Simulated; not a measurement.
# Metal on semiconductor: SiC/AlN/HfN, part 5 of 6

Aim: where the metal's Fermi level sits in the semiconductor's gap in SiC/AlN/HfN, and what the stack passes. The semiconductor is SiC zinc blende(111), undoped, with its far face capped by hydrogen, and the metal is HfN rock salt(111), with AlN zinc blende(111) between them (whole bilayers). After relaxation the nearest pair at the metal is N–Al at 2.33 Å, at a slant. The common net has a side of 3.104 Å, which strains the semiconductor by +0.2 %, the layer between by -0.2 % and the metal by -3.1 %, against typed lattice constants near PBE's. The first steps treat the bulk crystals alone.

PBE DFT, plane waves, PAW files (the session's first sound run).

So far, transmission at the Fermi level (a spin, zone mean): step 5 (the contact's transmission, atomic planes in the barrier 4 …) 2.6e-4; step 6 (45 atoms, atomic planes in the barrier 6, gap between the …) 2.2e-5. Also channels of the lower lead: step 5 0.00926.

### 9. The first cell with another functional, cutoff 500 eV

This step: r2SCAN DFT, plane waves, PAW files; ballistic transmission by layer matching between semi-infinite leads.

System of this step: SiC/AlN/HfN. The cell holds 43 atoms: 10 C, 10 Si, 11 N, 2 Al, 9 Hf and 1 H. Its edges and angles: a = 3.104 Å, b = 3.104 Å, c = 81.862 Å, α = 90.0°, β = 90.0°, γ = 120.0°. Regions: left electrode, 20 atoms (10 C and 10 Si); barrier, 4 atoms (2 N and 2 Al); right electrode, 18 atoms (9 N and 9 Hf). Vacuum lies along c.

r2SCAN opens the gap somewhat, so the first cell is run again with it to see how the barriers share the change.

input.yaml

```yaml
crystal:
  lattice:
    - [3.104, 0.0, 0.0]
    - [-1.552, 2.6881428533, 0.0]
    - [0.0, 0.0, 81.8624427437]
  atoms:
    - { symbol: C, position: [0.66666667, 0.33333333, 0.1844557711] }
    - { symbol: Si, position: [0.0, 0.0, 0.1921589485] }
    - { symbol: C, position: [0.0, 0.0, 0.2153305796] }
    - { symbol: Si, position: [0.33333333, 0.66666667, 0.223033757] }
    - { symbol: C, position: [0.33333333, 0.66666667, 0.2462053881] }
    - { symbol: Si, position: [0.66666667, 0.33333333, 0.2539085655] }
    - { symbol: C, position: [0.66666667, 0.33333333, 0.2770801965] }
    - { symbol: Si, position: [0.0, 0.0, 0.284783374] }
    - { symbol: C, position: [0.0, 0.0, 0.307955005] }
    - { symbol: Si, position: [0.33333333, 0.66666667, 0.3156581824] }
    - { symbol: C, position: [0.33333333, 0.66666667, 0.3388298135] }
    - { symbol: Si, position: [0.66666667, 0.33333333, 0.3465329909] }
    - { symbol: C, position: [0.66666667, 0.33333333, 0.369704622] }
    - { symbol: Si, position: [0.0, 0.0, 0.3774077994] }
    - { symbol: C, position: [0.0, 0.0, 0.4005794305] }
    - { symbol: Si, position: [0.33333333, 0.66666667, 0.4082826079] }
    - { symbol: C, position: [0.33333333, 0.66666667, 0.4314542389] }
    - { symbol: Si, position: [0.66666667, 0.33333333, 0.4391574164] }
    - { symbol: C, position: [0.66666667, 0.33333333, 0.4624194282] }
    - { symbol: Si, position: [0.0, 0.0, 0.4699147918] }
    - { symbol: "N", position: [0.0, 0.0, 0.4916988643] }
    - { symbol: Al, position: [0.33333333, 0.66666667, 0.500604957] }
    - { symbol: "N", position: [0.33333333, 0.66666667, 0.5229857401] }
    - { symbol: Al, position: [0.66666667, 0.33333333, 0.5323148653] }
    - { symbol: "N", position: [0.0, 0.0, 0.55047617] }
    - { symbol: Hf, position: [0.33333333, 0.66666667, 0.5654142144] }
    - { symbol: "N", position: [0.66666667, 0.33333333, 0.580703513] }
    - { symbol: Hf, position: [0.0, 0.0, 0.5972553725] }
    - { symbol: "N", position: [0.33333333, 0.66666667, 0.6138072319] }
    - { symbol: Hf, position: [0.66666667, 0.33333333, 0.6303590913] }
    - { symbol: "N", position: [0.0, 0.0, 0.6469109507] }
    - { symbol: Hf, position: [0.33333333, 0.66666667, 0.6634628101] }
    - { symbol: "N", position: [0.66666667, 0.33333333, 0.6800146695] }
    - { symbol: Hf, position: [0.0, 0.0, 0.696566529] }
    - { symbol: "N", position: [0.33333333, 0.66666667, 0.7131183884] }
    - { symbol: Hf, position: [0.66666667, 0.33333333, 0.7296702478] }
    - { symbol: "N", position: [0.0, 0.0, 0.7462221072] }
    - { symbol: Hf, position: [0.33333333, 0.66666667, 0.7627739666] }
    - { symbol: "N", position: [0.66666667, 0.33333333, 0.779325826] }
    - { symbol: Hf, position: [0.0, 0.0, 0.7958776855] }
    - { symbol: "N", position: [0.33333333, 0.66666667, 0.8124295449] }
    - { symbol: Hf, position: [0.66666667, 0.33333333, 0.8289814043] }
    - { symbol: H, position: [0.66666667, 0.33333333, 0.1710185957] }
kpoints:
  mp_grid: { grid: [12, 12, 1] }
scf:
  occupations: { method: fermi_dirac, width: 0.1 }
  max_iter: 150
hamiltonian:
  xc: r2scan
efield:
  axis: 3
  dipole_correction: true
output:
  transmission:
    kmesh: [18, 18]
    e_range: [-2.5, 2.5]
    de: 0.05
    leads: [[8, 10], [33, 35]]
  dos: { projected: true, e_range: [-6, 5], de: 0.05 }
  write_potential: true
  write_density: true
  volumetric_format: npy
```

Run with:

```bash
> dft run input.yaml --threads 4 --pin off --max-ram 12288MiB --backend cpu --events-out ev --progress --plain --runs-dir out
```

Numbers of over 12 decimals in the logs are rounded to 6 here.

The log of the run:

```text
[...]
Crystal: 43 atoms, lattice volume = 683.060 Å³
Basis set: ecut = 500 eV, 17447 PW (Γ), exchange–correlation on 96×96×2400 points (64 copies of the dense FFT grid, shifted against one another)
Bands: 231, of which v1, the nominal top of the filled ones, is band 188 counted from 1 (187 counted from 0)
Symmetry: 6 space group operations
[...]
k-points: 19 of 144 (time reversal used)
[...]
SCF iter   1: F=—  HF=-155876.749531 eV  |F-HF|=—  |Δ(HF+E_count)|=         —  Δρ=9.16e-3  dr2=3.02e1  dr2_τ=3.49e0  ethr=1.77e-3  p=-0.135 e·Å  D=-3.56e-2 V/Å  ΔV_dip=2.92 eV  dr2_dipole=7.44e0  V_vac-E_F(+/−)=5.60/2.68 eV  ⟨swp⟩=6.9  Hψ=20845  notcnv=0  defer=242
[...]
SCF iter  38: F=-155877.576628 eV  HF=-155877.576628 eV  |F-HF|=1.84e-8  |Δ(HF+E_count)|=   2.47e-9  Δρ=4.27e-7  dr2=2.07e-8  dr2_τ=1.47e-10  ethr=1.56e-12  p=-0.086 e·Å  D=-2.29e-2 V/Å  ΔV_dip=1.87 eV  dr2_dipole=6.48e-10  V_vac-E_F(+/−)=4.61/2.74 eV  ⟨swp⟩=7.4  Hψ=11660  notcnv=0
SCF 1 converged in 38 iterations: F = -155877.576628 eV  dr2 = 2.07e-8
[...]
transmission: 178 of 1702 steps passed
transmission: 346 of 1702 steps passed
[...]
transmission: 1702 of 1702 steps passed
[...]
SCF converged after 38 iterations
an eigenvalue changed by more than its tolerance at an iteration that met the thresholds in force, so the SCF went on 2 times, its first undamped step at iteration 31: the last check found none over its tolerance
Free energy (F): -155877.576628 eV
[...]
Internal energy: -155877.369100 eV  (E = F + TS)
E sigma→0 (E₀):  -155877.472864 eV
Entropy (-TS):   -0.207528 eV (-4.826 meV/atom)
Fermi energy:    10.034784 eV
Dipole field:    D = -0.022863 V/Å  (p = -0.086303 e·Å, saw-weighted, corrected)
Work function:   Φ+ = 4.6106 eV   Φ− = 2.7390 eV
[...]
--- Band table (eV; the first three rows and the last of 19) ---
  k-point 0: bands = [... 184 lower, 9.1747, 9.5979, 9.9733, 10.1127, 10.1127, 10.3840, 10.3840, 10.3928, ... 39 higher]
  k-point 1: bands = [... 184 lower, 9.2096, 9.5249, 9.7996, 10.0548, 10.2255, 10.3157, 10.4553, 10.5814, ... 39 higher]
  k-point 2: bands = [... 184 lower, 8.5950, 8.9845, 9.4671, 9.9852, 10.1261, 10.4808, 10.6967, 10.9142, ... 39 higher]
  k-point 18: bands = [... 184 lower, 10.1362, 10.9611, 11.0152, 11.0201, 11.1700, 11.2359, 11.2521, 11.5455, ... 39 higher]
--- Transmission ---
  basis      : 85 plane waves across, 46 finite elements along
  points     : 37, standing for a mesh of 18 x 18
[...]
channels       : 9.259259e-3 a spin
[...]
slowest decay  : 0.0940 /Å at (0.4444, 0.0000)
[...]
channels       : 1.203704e0 a spin
[...]
slowest decay  : 0.3959 /Å at (0.3333, 0.3333)
  junction   : crystal 0 to crystal 1, 29.00 to 56.86 Å
    transmission   : 2.329245e-4 a spin
[...]
```

Elapsed: 9.5 min, on 4 threads of Intel Xeon Platinum 8488C (Sapphire Rapids), shared host; peak memory 7.4 GiB.

Numbers from this step:

```yaml
free_energy: -155877.5766 eV
fermi_energy: 10.03 eV
transmission_at_the_fermi_level_a_spin_zone_mean: 2.33e-4
potential_step_in_the_lower_lead: 67.9 meV
potential_step_in_the_upper_lead: 19.2 meV
work_function_upper_face: 4.611 eV
work_function_lower_face: 2.739 eV
dipole_moment: -0.08630 e·Å
dipole_field: -0.02286 V/Å
```

One spin. Transmission, zone mean against energy, zero at the Fermi level:

```
energy (eV)  transmission, zone mean
      -2.50                   3.8e-4
      -2.35                   2.4e-5
      -2.25                   2.4e-5
      -2.10                        0
      -1.95                        0
      -1.80                        0
      -1.70                        0
      -1.55                        0
      -1.40                        0
      -1.30                        0
      -1.15                        0
      -1.00                        0
      -0.90                        0
      -0.75                        0
      -0.60                        0
      -0.45                        0
      -0.35                        0
      -0.20                        0
      -0.05                        0
       0.00                   2.3e-4
       0.05                   2.1e-4
       0.20                   5.1e-4
       0.35                  0.00125
       0.45                  0.00116
       0.60                  0.00202
       0.75                  0.00415
       0.90                  0.00349
       1.00                  0.00391
       1.15                  0.00752
       1.30                  0.00645
       1.40                  0.00920
       1.55                  0.00938
       1.70                   0.0141
       1.80                   0.0130
       1.95                   0.0170
       2.10                   0.0187
       2.25                   0.0223
       2.35                   0.0319
       2.50                   0.0377
```

One spin. The open channels, zone mean by energy, zero at the Fermi level:

```
energy (eV)  lower lead  upper lead
     -2.400       0.583       0.324
     -2.200       0.435       0.417
     -2.000       0.287       0.417
     -1.800      0.0648       0.528
     -1.600           0       0.620
     -1.400           0       0.694
     -1.200           0       0.694
     -1.000           0       0.901
     -0.800           0       0.957
     -0.600           0        1.03
     -0.400           0        1.07
     -0.200           0        1.09
      0.000     0.00926        1.20
      0.200      0.0278        1.31
      0.400      0.0648         1.5
      0.600       0.120         1.5
      0.800       0.176        1.56
      1.000       0.213        1.59
      1.200       0.306        1.65
      1.400       0.343        1.57
      1.600       0.361        1.67
      1.800       0.472        1.70
      2.000       0.528        1.57
      2.200       0.602        1.77
      2.400       0.639        1.90
```

Transmission over k1 and k2. At 0.0000 eV from the Fermi level.

Ten even steps from '0' (0.00 × 1e-2) to '9' (2.52 × 1e-2):
```
000000000000000000
000000000000000000
000000000000000000
000000000000000000
000000000000000000
000000000000000000
000000000000000000
000000000000000000
900000000000000000
000000000000000000
000000000000000000
000000000000000000
000000000000000000
000000000000000000
000000000000000000
000000000000000000
000000000000000000
900000000900000000
```
Columns: k1 (b1) from -0.5 to 0.444; rows upwards: k2 (b2) from -0.5 to 0.444.

Projected DOS an atom over height of the atomic layer and energy from the Fermi level. Layers: H C Si C Si C Si C Si C Si C Si C Si C Si C Si C Si N Al N Al N Hf N Hf N Hf N Hf N Hf N Hf N Hf N Hf N Hf; projections on atoms miss part of the total, and the computed bands can run out at the top of the range; a column is the mean of 3 neighbouring layers, the last of those left over.

Values in states/eV, 22 rows by 15 columns, each cell a mean:
```
0.18 0.17 0.22 0.19 0.21 0.18 0.20 0.13 0.55 0.54 0.99 0.57 0.90 0.61 0.70
0.27 0.28 0.35 0.30 0.36 0.28 0.41 0.30 0.54 0.66 0.99 0.65 1.06 0.65 1.72
0.24 0.30 0.37 0.31 0.34 0.27 0.31 0.27 0.46 0.52 0.82 0.50 0.79 0.53 1.18
0.18 0.16 0.22 0.19 0.28 0.26 0.30 0.20 0.42 0.54 0.88 0.54 0.87 0.51 1.23
0.13 0.14 0.14 0.13 0.15 0.16 0.20 0.10 0.36 0.40 0.70 0.45 0.73 0.46 1.40
0.06 0.12 0.16 0.13 0.15 0.13 0.17 0.06 0.29 0.30 0.47 0.31 0.48 0.36 0.89
0.04 0.09 0.07 0.08 0.10 0.11 0.13 0.04 0.23 0.25 0.48 0.30 0.48 0.35 0.68
0.02 0.06 0.08 0.06 0.07 0.06 0.08 0.03 0.21 0.27 0.44 0.30 0.43 0.35 0.62
0.01 0.03 0.05 0.04 0.05 0.06 0.08 0.02 0.15 0.23 0.41 0.25 0.40 0.23 0.59
0.00 0.00 0.01 0.01 0.02 0.03 0.03 0.01 0.12 0.23 0.35 0.23 0.37 0.19 1.28
0.00 0.00 0.00 0.00 0.00 0.00 0.00 0.00 0.10 0.20 0.30 0.20 0.30 0.15 1.47
0.00 0.00 0.00 0.00 0.00 0.00 0.00 0.00 0.08 0.18 0.25 0.18 0.26 0.17 1.11
0.00 0.00 0.00 0.00 0.00 0.00 0.00 0.01 0.06 0.16 0.23 0.15 0.22 0.13 0.64
0.08 0.08 0.04 0.07 0.02 0.01 0.00 0.01 0.04 0.10 0.14 0.11 0.14 0.18 0.81
0.18 0.27 0.19 0.30 0.15 0.16 0.03 0.39 0.13 0.08 0.11 0.08 0.11 0.12 0.37
0.25 0.49 0.33 0.46 0.29 0.39 0.17 0.63 0.48 0.11 0.08 0.06 0.09 0.06 0.10
0.33 0.64 0.41 0.59 0.42 0.56 0.31 0.73 0.73 0.12 0.03 0.03 0.04 0.02 0.02
0.32 0.60 0.42 0.60 0.43 0.61 0.40 0.45 0.45 0.15 0.08 0.10 0.07 0.07 0.03
0.34 0.62 0.48 0.59 0.44 0.58 0.46 0.63 0.39 0.22 0.21 0.30 0.20 0.27 0.09
0.30 0.60 0.48 0.58 0.49 0.59 0.43 0.64 0.37 0.41 0.41 0.59 0.42 0.60 0.27
0.31 0.52 0.38 0.49 0.41 0.55 0.46 0.64 0.37 0.68 0.64 0.77 0.63 0.94 0.41
0.29 0.37 0.31 0.40 0.34 0.44 0.39 0.51 0.49 1.45 1.19 1.55 1.16 1.48 0.46
```
Columns: height of the atomic layer (Å) from 14.9 to 67.9 (not evenly spaced); rows upwards: energy from the Fermi level (eV) from -6 to 5.

The semiconductor's channels close between -1.75 and +0.00 eV. In the worse lead the potential repeats within 68 meV, which the program flags as too much for a lead, so a field runs through the lead, as a polar stacking gives, or the lead is short.

(Continued in part 6 of 6.)

[Logs are printed without paths, hosts, clocks, repeated set-up lines and the standing remarks that a program may print on its own settings, such as how far it seeks lower states.]

[Hosts, paths, dates, database ids (printed as entryN), source tags and the programs' standing remarks are cut or masked in the printed files.]
